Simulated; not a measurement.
Rows from a G0W0 calculation on MoS2/WS2 (heterobilayer) (G0W0 on PBEsol, plane waves, PAW; 9×9×1 mesh, 278 empty bands, screening to 50 eV), in eV. Spin-orbit coupling is left out.

| row | k | band | start | Σx | Σc at the solution | Vxc |
| --- | --- | --- | --- | --- | --- | --- |
| A | (0.111, 0.222, 0.000) | v1 | -6.691 | -19.536 | 1.602 | -18.084 |
| B | Γ | c1 | -2.990 | -13.718 | -3.804 | -18.463 |
| C | (0.111, 0.222, 0.000) | c1 | -4.070 | -13.555 | -3.438 | -17.824 |
| D | Γ | v1 | -5.240 | -19.261 | 0.968 | -18.536 |
| E | Γ | v2 | -6.236 | -18.466 | 1.290 | -17.328 |
| F | (0.111, 0.222, 0.000) | c2 | -3.521 | -13.871 | -3.654 | -18.398 |

Give the quasiparticle energies and the shift of each level.

The quasiparticle equation reads E = start + Σx + Σc(E) − Vxc.

| row | E (eV) | shift (eV) |
| --- | --- | --- |
| A | -6.541 | +0.150 |
| B | -2.050 | +0.940 |
| C | -3.240 | +0.831 |
| D | -4.998 | +0.243 |
| E | -6.084 | +0.152 |
| F | -2.649 | +0.872 |

The gap over the computed points goes from 1.17 eV to 1.76 eV.

Limits: not at the basis limit; coarse mesh for a sheet; no spin-orbit coupling.

Cost of the run (G0W0, PBEsol, MoWS4, 6 atoms, k-mesh 9×9×1, cutoff 420 eV, 278 empty bands, screening cutoff 50 eV, contour deformation): 42 s of wall time on 1 × NVIDIA H100 80GB HBM3 (shared by up to 6 runs) with 3 threads of AMD EPYC 7R13 (Zen 3), shared host.

[Runs of the session that timed out or met a known fault of the program may be left out.]

[Cells called generated may have been cut or substituted from an entry of the Crystallography Open Database or the Materials Project.]

[Hosts, paths, dates, database ids (printed as entryN), source tags and the programs' standing remarks are cut or masked in the printed files.]
